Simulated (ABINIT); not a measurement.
Computed results, one entry a study.

InF (Pm-3m): zone-centre phonons. The structure is cubic, space group Pm-3m (No. 221). Conventional cell: a = 3.272 Å, b = 3.272 Å, c = 3.272 Å, α = 90.00°, β = 90.00°, γ = 90.00°. Nearest to In lie 8 F at 2.83 Å. Nearest to F lie 8 In at 2.83 Å. Farther neighbours and most contacts between anions are not listed. The calculation used DFT PBEsol, scalar-relativistic, plane waves, PseudoDojo norm-conserving pseudopotentials in ABINIT 10.8.3, with cutoff 36 Ha, 8×8×8 k-mesh, nonlocal form spherical harmonics, Gaussian occupations, smearing width 0.01 Ha, q point (0, 0, 0), tolvrs 1.00e-10 in one of its runs. The space group after relaxation is Pm-3m and the volume per atom is 17.5 Å³. The highest optical zone-centre mode (no LO-TO term) is -113.2 cm⁻¹. For “imaginary optical modes at the zone centre (no q mesh in this session)” the answer is yes. At the PBEsol level the optical modes of InF (Pm-3m) at the zone centre lie at 113i cm⁻¹, so the structure is a saddle point, with 3 modes beyond 10i cm⁻¹ there. The runs at other volumes were meant for Grüneisen parameters, which were not obtained. The structure was built from a prototype and need not be the compound's stable phase. The base run prints -0.71 GPa, mostly the error of a finite basis; the relaxation, with a smoothed and higher cutoff, had brought the cell to rest. These are harmonic frequencies at zero temperature: anharmonic shifts and linewidths and thermal expansion are left out. In a metal the frequencies hang on the k mesh and the smearing, most of all near Kohn anomalies. A run on a mesh of wavevectors was begun and cut off at its time limit; it is not shown, and nothing is said of wavevectors that it left out.

```xyz
2
Lattice="3.2715 0.0000 0.0000 0.0000 3.2715 0.0000 0.0000 0.0000 3.2715" Properties=species:S:1:pos:R:3 pbc="T T T"
In    0.0000    0.0000    0.0000
F     1.6358    1.6358    1.6358
```

Wall times in the study that this comes from, which may hold more runs than are used here (ABINIT, PBEsol, InF, 2 atoms), on shared hosts:

| run | k-mesh | cutoff | hardware | runs | wall time |
| --- | --- | --- | --- | --- | --- |
| single point | 6×6×6 | 36 Ha | 4 MPI ranks of Arm Neoverse V1 | 1 | 7.5 s |
| relax cell and atoms | 6×6×6 | 36 Ha | 4 MPI ranks of Arm Neoverse V1 | 1 | 35 s |
| relax cell and atoms | 8×8×8 | 44 Ha | 4 MPI ranks of Arm Neoverse V1 | 1 | 59 s |
| single point | 8×8×8 | 36 Ha | 4 MPI ranks of Arm Neoverse V1 | 1 | 17 s |
| zone-centre linear response | 8×8×8 | 36 Ha | 4 MPI ranks of Arm Neoverse V1 | 1 | 52 s |
| zone-centre analysis | 8×8×8 | 36 Ha | 1 thread of Arm Neoverse V1 | 1 | 0.5 s |
| single point | 4×4×4 | 36 Ha | 4 MPI ranks of Arm Neoverse V1 | 2 | 7.2 to 7.3 s each |
| zone-centre linear response | 4×4×4 | 36 Ha | 4 MPI ranks of Arm Neoverse V1 | 2 | 14 to 15 s each |

Each time is that of one step. Some steps read the files of earlier runs, which need not all be listed here.

[Host names and launcher messages were left out of these logs when they were recorded.]

[Logs are printed without paths, hosts, clocks, repeated set-up lines and the standing remarks that a program may print on its own settings, such as how far it seeks lower states.]

[Hosts, paths, dates, database ids (printed as entryN), source tags and the programs' standing remarks are cut or masked in the printed files.]
